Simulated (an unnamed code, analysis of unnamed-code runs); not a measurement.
## Can an added hole hop between O atoms in K2MoO4 (C2/m)?

Question: does an added hole stay on the O atom where it is started in K2MoO4 (C2/m), and if so, how high is the barrier for a hop to another O site nearby? Model: a cell of 56 host atoms.

Method: plane-wave PAW DFT, PBEsol+U; relaxation of all atoms of a supercell at fixed charge in a uniform background; PAW set soft_1, in the unnamed code.

### 1. The starting structure

The cell holds 56 atoms: 16 K, 8 Mo and 32 O. Cell: a = 9.640 Å, b = 11.279 Å, c = 13.701 Å, α = 44.1°, β = 91.5°, γ = 81.4°. It derives from K2MoO4 (space group C2/m). Nearest the centre at fractional (0.611, 0.607, 0.508): Mo23 at 1.02 Å, O36 at 1.45 Å, O43 at 1.45 Å, O29 at 2.51 Å, O55 at 2.52 Å, K8 at 2.67 Å, O40 at 3.05 Å, K11 at 3.53 Å.

Hubbard terms: O p 7.0 eV. They were chosen, not fitted, to curb self-interaction in the shells named, the trial site's among them. The two sites are O43 and O36. The cell's shortest repeat is 9.6 Å.

### 2. The cell without the carrier

The neutral cell is relaxed first, from small random displacements, so that bond lengths and moments with the carrier can be set beside those of a relaxed cell without it.

neutral.relax/input.yaml reads:

```yaml
crystal:
  lattice:
    - [-3.24365425, 6.05684497, 6.76137918]
    - [9.04590439, 0.0, 6.73664449]
    - [12.28955864, 6.05684497, -0.02473469]
  atoms:
    - { symbol: K, position: [0.137648, 0.627199, 0.362352] }
    - { symbol: K, position: [0.137648, 0.627199, 0.862352] }
    - { symbol: K, position: [0.637648, 0.127199, 0.362352] }
    - { symbol: K, position: [0.637648, 0.127199, 0.862352] }
    - { symbol: K, position: [0.362352, 0.872801, 0.137648] }
    - { symbol: K, position: [0.362352, 0.872801, 0.637648] }
    - { symbol: K, position: [0.862352, 0.372801, 0.137648] }
    - { symbol: K, position: [0.862352, 0.372801, 0.637648] }
    - { symbol: K, position: [0.203683, 0.047307, 0.296317] }
    - { symbol: K, position: [0.203683, 0.047307, 0.796317] }
    - { symbol: K, position: [0.703683, 0.547307, 0.296317] }
    - { symbol: K, position: [0.703683, 0.547307, 0.796317] }
    - { symbol: K, position: [0.296317, 0.452693, 0.203683] }
    - { symbol: K, position: [0.296317, 0.452693, 0.703683] }
    - { symbol: K, position: [0.796317, 0.952693, 0.203683] }
    - { symbol: K, position: [0.796317, 0.952693, 0.703683] }
    - { symbol: Mo, position: [0.475079, 0.299399, 0.024921] }
    - { symbol: Mo, position: [0.475079, 0.299399, 0.524921] }
    - { symbol: Mo, position: [0.975079, 0.799399, 0.024921] }
    - { symbol: Mo, position: [0.975079, 0.799399, 0.524921] }
    - { symbol: Mo, position: [0.024921, 0.200601, 0.475079] }
    - { symbol: Mo, position: [0.024921, 0.200601, 0.975079] }
    - { symbol: Mo, position: [0.524921, 0.700601, 0.475079] }
    - { symbol: Mo, position: [0.524921, 0.700601, 0.975079] }
    - { symbol: O, position: [0.414374, 0.510943, 0.346967] }
    - { symbol: O, position: [0.414374, 0.510943, 0.846967] }
    - { symbol: O, position: [0.914374, 0.010943, 0.346967] }
    - { symbol: O, position: [0.914374, 0.010943, 0.846967] }
    - { symbol: O, position: [0.346967, 0.727716, 0.414374] }
    - { symbol: O, position: [0.346967, 0.727716, 0.914374] }
    - { symbol: O, position: [0.846967, 0.227716, 0.414374] }
    - { symbol: O, position: [0.846967, 0.227716, 0.914374] }
    - { symbol: O, position: [0.085626, 0.989057, 0.153033] }
    - { symbol: O, position: [0.085626, 0.989057, 0.653033] }
    - { symbol: O, position: [0.585626, 0.489057, 0.153033] }
    - { symbol: O, position: [0.585626, 0.489057, 0.653033] }
    - { symbol: O, position: [0.153033, 0.772284, 0.085626] }
    - { symbol: O, position: [0.153033, 0.772284, 0.585626] }
    - { symbol: O, position: [0.653033, 0.272284, 0.085626] }
    - { symbol: O, position: [0.653033, 0.272284, 0.585626] }
    - { symbol: O, position: [0.136542, 0.224763, 0.363458] }
    - { symbol: O, position: [0.136542, 0.224763, 0.863458] }
    - { symbol: O, position: [0.636542, 0.724763, 0.363458] }
    - { symbol: O, position: [0.636542, 0.724763, 0.863458] }
    - { symbol: O, position: [0.363458, 0.275237, 0.136542] }
    - { symbol: O, position: [0.363458, 0.275237, 0.636542] }
    - { symbol: O, position: [0.863458, 0.775237, 0.136542] }
    - { symbol: O, position: [0.863458, 0.775237, 0.636542] }
    - { symbol: O, position: [0.475443, 0.14239, 0.024557] }
    - { symbol: O, position: [0.475443, 0.14239, 0.524557] }
    - { symbol: O, position: [0.975443, 0.64239, 0.024557] }
    - { symbol: O, position: [0.975443, 0.64239, 0.524557] }
    - { symbol: O, position: [0.024557, 0.35761, 0.475443] }
    - { symbol: O, position: [0.024557, 0.35761, 0.975443] }
    - { symbol: O, position: [0.524557, 0.85761, 0.475443] }
    - { symbol: O, position: [0.524557, 0.85761, 0.975443] }
basis:
  ecutwfc: 420
  xc_grid: 2
hamiltonian:
  xc: pbesol
  hubbard:
    sites: [{ species: O, l: p, u_eff: 7.0 }]
    projectors: ortho-atomic
  pseudopotentials: { kind: paw, paw: { folder: soft_1 }, xc_functional: pbe }
kpoints:
  mp_grid: { grid: [1, 1, 1] }
scf:
  occupations: { method: fermi_dirac, width: 0.01 }
  max_iter: 120
  lower_state_search: "off"
output:
  forces: true
relax:
  f_tol: 0.02
  max_steps: 70
  random_displacement: { amplitude: 0.04, seed: 6908 }
checkpoint:
  write: "../neutral.relax.run"
  compress: false
  write_wavefunctions: true
  write_every: 100000
```

Command:

```console
$ dft run input.yaml --threads 8 --pin off --max-ram 18841MiB --backend cpu --events-out ev --progress --plain --runs-dir out
```

Numbers of over 12 decimals in the logs are rounded to 6 here.

The program printed:

```text
[... repeated set-up lines and file paths are left out, and long positions are rounded to six places ...]
Engine: dft, aarch64-unknown-linux-gnu
Pseudopotentials: kind: paw
Pseudopotential: K, paw, valence charge 9, recommended cutoff 420 eV (normal), soft_1/K.paw
Pseudopotential: Mo, paw, valence charge 14, recommended cutoff 420 eV (normal), soft_1/Mo.paw
Pseudopotential: O, paw, valence charge 6, recommended cutoff 420 eV (normal), soft_1/O.paw
Functional definition: PBEsol
  exchange = pbesol_x
  correlation = pbesol_c
Crystal: 56 atoms, lattice volume = 1005.607 Å³
Basis set: ecut = 420 eV, 19621 PW (Γ), exchange–correlation on 144×160×192 points (8 copies of the dense FFT grid, shifted against one another)
Bands: 280, of which v1, the nominal top of the filled ones, is band 224 counted from 1 (223 counted from 0)
Symmetry: 1 space group operations
k-points: 1
Non-local potential: K, projectors of the file, l = 0: 3, l = 1: 2, l = 2: 2
Non-local potential: Mo, projectors of the file, l = 0: 3, l = 1: 2, l = 2: 2, l = 3: 1
Non-local potential: O, projectors of the file, l = 0: 2, l = 1: 2, l = 2: 1
PAW form: soft (Blöchl's): semilocal exchange-correlation on the pseudo side does not see the compensation charge
PAW frozen core: K, regenerated for the run's functional, and the local potential with it (the file was generated under x = pbe(κ = 0.804, μ = 0.219515), c = pbe(β = 0.066725))
PAW frozen core: Mo, regenerated for the run's functional, and the local potential with it (the file was generated under x = pbe(κ = 0.804, μ = 0.219515), c = pbe(β = 0.066725))
[...]
[... 5 atoms left out ...]
  atom  29  O     -0.00007665     0.00046429    -0.00039437
  [... 6 atoms left out ...]
  atom  36  O     -0.00001601     0.00052171     0.00054146
  [... 3 atoms left out ...]
  atom  40  O     -0.00020721    -0.00070450     0.00071245
  [... 2 atoms left out ...]
  atom  43  O      0.00028040    -0.00059253     0.00000443
  [... 8 atoms left out ...]
  atom  52  O      0.00012704    -0.00073602    -0.00000335
[...]
atom  55  O     -0.00022389    -0.00087102     0.00017353
  [... 1 atom left out ...]
  max |Σ_I F_I| component: 2.59e-5 eV/Å
--- Band table (eV) ---
  k-point 0: bands = ["-58.2632", "-58.2587", "-58.2586", "-58.2586", [... 272 left out ...] "11.6512", "11.8569", "12.0047", "12.1514"]
Occupation matrices written to <dir>
--- Relaxed structure (13 steps of the walk, 11 accepted, 0 SCFs on fresh bases) ---
  F+E_penalty+E_count = -81324.36555754 eV   max|allowed force component| = 1.262e-3 eV/Å
  atoms:
    - { symbol: K, position: [0.133084, 0.634974, 0.359544] }
    - { symbol: K, position: [0.140101, 0.627912, 0.866604] }
[...]
- { symbol: K, position: [0.866077, 0.365034, 0.640701] }
[...]
- { symbol: K, position: [0.701677, 0.554088, 0.292496] }
    - { symbol: K, position: [0.707298, 0.548597, 0.798015] }
[...]
- { symbol: Mo, position: [0.521311, 0.705871, 0.470448] }
[...]
- { symbol: O, position: [0.344697, 0.713619, 0.427323] }
[...]
- { symbol: O, position: [0.597762, 0.500671, 0.646160] }
    [... 3 atoms left out ...]
    - { symbol: O, position: [0.654385, 0.286190, 0.573100] }
    [... 2 atoms left out ...]
    - { symbol: O, position: [0.618924, 0.739936, 0.348122] }
    [... 8 atoms left out ...]
    - { symbol: O, position: [0.959709, 0.654775, 0.513521] }
    [... 2 atoms left out ...]
    - { symbol: O, position: [0.512929, 0.871719, 0.460227] }
    [... 1 atom left out ...]
[key lines of the parts left out:]
SCF converged after 7 iterations
Free energy (F): -81324.365558 eV
Fermi energy:    4.002706 eV
```

The job ended after 46 s (8 threads of Arm Neoverse V2, shared host; peak memory 1.4 GiB; 5.5 min of CPU time).

The largest displacement from an ideal site is 0.198 Å. The cell has lost symmetry on the way: at this sampling the host distorts without any carrier, the carrier can change that, and the distances below mix its own distortion with the host's.

(Continued in part 2 of 3.)

[Logs are printed without paths, hosts, clocks, repeated set-up lines and the standing remarks that a program may print on its own settings, such as how far it seeks lower states.]

[Hosts, paths, dates, database ids (printed as entryN), source tags and the programs' standing remarks are cut or masked in the printed files.]
